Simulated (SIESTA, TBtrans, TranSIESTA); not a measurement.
# 5 W atoms in a Ti chain: electron transport, part 6 of 6

How does 5 W atoms in a Ti chain carry current as the voltage rises? The current runs along the third cell vector; the first and last atoms are layers of the leads.

SIESTA 5.4.2, TranSIESTA 5.4.2 and TBtrans 5.4.2; LDA, numerical atomic orbitals (SZP), PseudoDojo norm-conserving files converted to PSML; Green functions with half-infinite leads (the session's first sound run).

So far. Step 9 (The open system under bias, bias 0.75 V): Under bias the cycle did not settle; smaller steps in voltage or gentler mixing are the usual cure. The sweep ends here. Step 11 (The electrode run with other settings): The program accepts the name PBE0 as a GGA: it keeps three quarters of PBE's exchange and adds no exact exchange, so the exchange is simply too weak. A semilocal functional has to be chosen.

### Step 13. T(E) at 0 V, case PBE0 asked for

This step: PBE0 asked for; the program keeps three quarters of PBE exchange and adds no exact exchange, numerical atomic orbitals (SZP), PseudoDojo norm-conserving files converted to PSML; open system by non-equilibrium Green functions (TBtrans 5.4.2).

The input, TBT.fdf:

```
TS.Voltage 0 eV
%block TBT.k
  1 0 0 0.0
  0 1 0 0.0
  0 0 1 0.0
%endblock TBT.k
%block TBT.Contour.line
  from -2.0125 eV to 2.0125 eV
  delta 0.025 eV
  method mid-rule
%endblock TBT.Contour.line
TBT.T.Bulk true
TBT.DOS.Gf true
TBT.T.Eig 3
TBT.Elecs.Eta 0.0001 eV
TBT.DOS.A true
TBT.Current.Orb true
%include DEV.fdf
```

Run with:

```sh
$ OMP_NUM_THREADS=1 mpirun -n 4 tbtrans TBT.fdf > main.v0.tbt0.out
```

Log:

```text
[set-up: chosen lines alone; mixer, timer, moment and ruler lines and repeats of a warning are left out throughout]
                           *  WELCOME TO TBtrans  *
reinit: Reading from file TBT.fdf
reinit: System Label: DEV
tbt: Number of transport k-points = 1
tbt: Electronic temperature (reference)             =  300.0000 K
tbt: No applied bias
tbt:           >> Electrodes <<
tbt: >> Left
tbt:   Chemical shift                               =    0.000000 eV
tbt:   Electronic temperature                       =  300.000000 K
tbt:   Electrode self-energy imaginary Eta          =  0.1000E-03 eV
tbt: >> Right
tbt:   Chemical shift                               =    0.000000 eV
tbt:   Electronic temperature                       =  300.000000 K
tbt:   Electrode self-energy imaginary Eta          =  0.1000E-03 eV
ts:              >> TBtrans contour <<
 Left principal cell is perfect!
 Right principal cell is perfect!
Region (9): [A]-device
  [ 5 -- 13 ]
  [ 1 -- 4 ]
  [ 5 -- 7 ]
  [ 14 -- 17 ]
  [ 11 -- 13 ]
Region (3): [TRI] device region
tbt: [memory] sum of electrode and sparse: 824.691 kB
tbt: Estimated file size of DEV.TBT.nc: 4.952 MB
[...]
Currents (ensure entire Fermi function window):
Left -> Right, V [V] / I [A]:  0.00000     V /  0.00000     A
Left -> Right, V [V] / P [W]:  0.00000     V /  0.00000     W
```

Elapsed: 1.4 s, on 4 MPI ranks of Arm Neoverse V2, shared host; peak memory 0.2 GiB.

The run finished; it serves as a test, and its numbers are not taken as the result.

The two runs compared:

```
                       quantity  this run  sound run  difference
transmission at the Fermi level    3.6056     3.7789      -0.173
      open channels of the lead    3.9962     3.9979    -0.00166
               conductance (G₀)    3.6062     4.0554      -0.449
             thermopower (μV/K)    3.4997    -14.223        17.7
```

The thermopower changes sign: 3.50 μV/K against -14.2 μV/K.

### Step 14. The open system under bias, case PBE0 asked for, bias 0.25 V

This step: PBE0 asked for; the program keeps three quarters of PBE exchange and adds no exact exchange, numerical atomic orbitals (SZP), PseudoDojo norm-conserving files converted to PSML; open system by non-equilibrium Green functions (TranSIESTA 5.4.2).

At this level the bias starts from its own zero-bias density: 0.25 V.

The input, DEV.fdf:

```
SystemLabel DEV
NumberOfAtoms 17
NumberOfSpecies 2
%block ChemicalSpeciesLabel
  1 22 Ti
  2 74 W
%endblock ChemicalSpeciesLabel
LatticeConstant 1.0 Ang
%block LatticeVectors
  9.000000 0.000000 0.000000
  0.000000 9.000000 0.000000
  0.000000 0.000000 38.702400
%endblock LatticeVectors
AtomicCoordinatesFormat Ang
%block AtomicCoordinatesAndAtomicSpecies
  4.500000 4.500000 1.150000 1
  4.500000 4.500000 3.450000 1
  4.500000 4.500000 5.750000 1
  4.500000 4.500000 8.050000 1
  4.500000 4.500000 10.350000 1
  4.500000 4.500000 12.650000 1
  4.500000 4.500000 14.851200 2
  4.500000 4.500000 17.101200 2
  4.500000 4.500000 19.351200 2
  4.500000 4.500000 21.601200 2
  4.500000 4.500000 23.851200 2
  4.500000 4.500000 26.052400 1
  4.500000 4.500000 28.352400 1
  4.500000 4.500000 30.652400 1
  4.500000 4.500000 32.952400 1
  4.500000 4.500000 35.252400 1
  4.500000 4.500000 37.552400 1
%endblock AtomicCoordinatesAndAtomicSpecies
XC.Functional GGA
XC.Authors PBE0
PAO.BasisSize SZP
PAO.EnergyShift 0.01 Ry
PAO.SplitNorm 0.15
Mesh.Cutoff 300 Ry
ElectronicTemperature 300 K
Spin non-polarized
MaxSCFIterations 75
SCF.MustConverge true
SCF.DM.Tolerance 0.002
SCF.H.Tolerance 0.03 eV
TS.SCF.DM.Tolerance 0.0001
TS.SCF.H.Tolerance 3.675e-04 Ry
SCF.Mixer.Method Pulay
SCF.Mixer.Weight 0.1
SCF.Mixer.History 4
WriteMullikenPop 1
%block kgrid.MonkhorstPack
  1 0 0 0.0
  0 1 0 0.0
  0 0 4 0.0
%endblock kgrid.MonkhorstPack
%block TS.Elecs
  Left
  Right
%endblock TS.Elecs
%block TS.Elec.Left
  HS ELEC.TSHS
  chemical-potential Left
  semi-inf-direction -A3
  electrode-position 1
  bulk true
  Eta 0.0001 eV
  Out-of-core true
  tbt.Out-of-core false
%endblock TS.Elec.Left
%block TS.Elec.Right
  HS ELEC.TSHS
  chemical-potential Right
  semi-inf-direction +A3
  electrode-position end -1
  bulk true
  Eta 0.0001 eV
  Out-of-core true
  tbt.Out-of-core false
%endblock TS.Elec.Right
%block TS.ChemPots
  Left
  Right
%endblock TS.ChemPots
%block TS.ChemPot.Left
  mu V/2
  contour.eq
    begin
      C-Left
      T-Left
    end
%endblock TS.ChemPot.Left
%block TS.Contour.C-Left
  part circle
  from -100.0 eV + V/2 to -10 kT + V/2
  points 40
  method g-legendre
%endblock TS.Contour.C-Left
%block TS.Contour.T-Left
  part tail
  from prev to inf
  points 10
  method g-fermi
%endblock TS.Contour.T-Left
%block TS.ChemPot.Right
  mu -V/2
  contour.eq
    begin
      C-Right
      T-Right
    end
%endblock TS.ChemPot.Right
%block TS.Contour.C-Right
  part circle
  from -100.0 eV - V/2 to -10 kT - V/2
  points 40
  method g-legendre
%endblock TS.Contour.C-Right
%block TS.Contour.T-Right
  part tail
  from prev to inf
  points 10
  method g-fermi
%endblock TS.Contour.T-Right
TS.Elecs.Neglect.Principal true
TS.Contours.Eq.Pole 2.5 eV
%block TS.Contours.nEq
  neq
%endblock TS.Contours.nEq
%block TS.Contour.nEq.neq
  part line
  from -|V|/2 - 5 kT to |V|/2 + 5 kT
  delta 0.02 eV
  method mid-rule
%endblock TS.Contour.nEq.neq
SaveElectrostaticPotential true
DM.UseSaveDM true
SolutionMethod transiesta
TS.Voltage 0.25 eV
TS.SCF.dQ.Converge false
TS.Contours.nEq.Eta 0.005 eV
```

Run with:

```sh
$ OMP_NUM_THREADS=1 mpirun -n 4 siesta DEV.fdf > main.v0.scf0.25.out
```

Log:

```text
[set-up: chosen lines alone; mixer, timer, moment and ruler lines and repeats of a warning are left out throughout]
                           *  WELCOME TO SIESTA  *
reinit: Reading from file DEV.fdf
reinit: System Label: DEV
Semicore shell(s) with  8 electrons included in the valence for Ti
Semicore shell(s) with  8 electrons included in the valence for W
# WARNING: This information might be incomplete!
siesta: System type = chain
initatomlists: Number of atoms, orbitals, and projectors:     17   221   376
redata: Spin configuration                          = none
redata: Mesh Cutoff                                 =   300.0000 Ry
redata: Max. number of SCF Iter                     =       75
Total number of electrons:   214.000000
siesta: k-grid: Number of k-points = 3
ts: Voltage                                         =    0.2500 Volts
ts: Electronic temperature                          =  300.000000 K
ts: Solution method                                 =    BTD
ts:           >> Electrodes <<
ts: >> Left
ts:   Semi-infinite direction for electrode         = negative wrt. E3
ts:   Chemical shift                                =    0.125000 eV
ts:   Electronic temperature                        =  300.000000 K
ts:   Bulk H, S in electrode region                 =    T
ts: >> Right
ts:   Semi-infinite direction for electrode         = positive wrt. E3
ts:   Chemical shift                                =   -0.125000 eV
ts:   Electronic temperature                        =  300.000000 K
ts:   Bulk H, S in electrode region                 =    T
ts:            >> Residual contour <<
ts:    Number of poles                              =   16
ts:    Number of poles                              =   16
ts:          >> Equilibrium contour <<
ts:         >> non-Equilibrium contour <<
 Left principal cell is perfect!
 Right principal cell is perfect!
Attempting to read DM, EDM from TSDE file... Succeeded...
                     *  WELCOME TO TRANSIESTA  *
InitMesh: MESH = 96 x 96 x 432 = 3981312
InitMesh: Mesh cutoff (required, used) =   300.000   314.456 Ry
[...]
transiesta: Charge distribution, target =    214.00000
Total charge                  [Q]  :    214.00217
Device                        [D]  :    117.33148
Left                          [E1] :    47.34393
Left                 / device [C1] :     0.65125
Right                         [E2] :    47.34351
Right                / device [C2] :     0.65130
Other                         [O]  :      0.68071
Excess charge                [dQ]  :  2.17322E-03
ts-q:         D        E1        C1        E2        C2         dQ
ts-q:   117.478    47.344     0.775    47.344     1.013  0.633E+00
[...]
iscf     Eharris(eV)        E_KS(eV)     FreeEng(eV)     dDmax    Ef(eV) dHmax(eV)
ts-scf:    1   -33587.772531   -33640.494077   -33640.494077  0.414341 -1.287288 22.837802
ts-q:   232.359    47.344     1.513    47.344  -196.790 -0.815E+02
ts-scf:    2   150909.956961    27481.120592    27481.120592 83.754362 -1.287288**********
[... further lines left out ...]
ts-scf:   73   -34382.250390   -33641.563856   -33641.563856  1.892879 -1.287288 45.874188
ts-q:   115.811    47.344     0.658    47.344     0.799 -0.136E+01
ts-scf:   74   -33439.572725   -33608.873945   -33608.873945  0.623772 -1.287288 29.917304
ts-q:   115.695    47.344     0.802    47.344     1.324 -0.811E+00
ts-scf:   75   -33547.468733   -33634.452291   -33634.452291  0.548346 -1.287288 26.381392
SCF_NOT_CONV: SCF did not converge in maximum number of steps (required).
[...]
Stopping Program from Node:    0
```

Run time: 75 s. Hardware: 4 MPI ranks; peak memory 1.2 GiB.

The run stopped without converging, so none of its numbers is a property of the system.

This run ended without a result.

### Step 15. Results

```yaml
conductance_first_run: 4.06 G₀
current_at_0p5_v_first_run: 143 μA
```

**Reading.** The junction conducts 4.06 G0 at zero bias and carries 143 μA at 0.5 V. The junction passes 93 % of what the lead's channels allow (their thermal mean is 4.38), close to ballistic. A band edge or a sharp feature lies within a few thermal energies of the Fermi level, so the conductance differs from T(E_F), and it and the thermopower move with small shifts of the levels. At 0.5 V the self-consistent current is 0.86 times what the zero-bias transmission gives. The geometry stands as built, unrelaxed. No spin polarisation was allowed, although thin structures of Ti and W can carry moments. The leads are evenly spaced chains of single atoms, an idealisation: real ones can dimerise or buckle, and some carry moments. Spin-orbit coupling is left out.

[Logs are printed without paths, hosts, clocks, repeated set-up lines and the standing remarks that a program may print on its own settings, such as how far it seeks lower states.]

[Hosts, paths, dates, database ids (printed as entryN), source tags and the programs' standing remarks are cut or masked in the printed files.]

[The hand estimate by Mott's formula is printed only where it lies within 25 % of the full integral.]
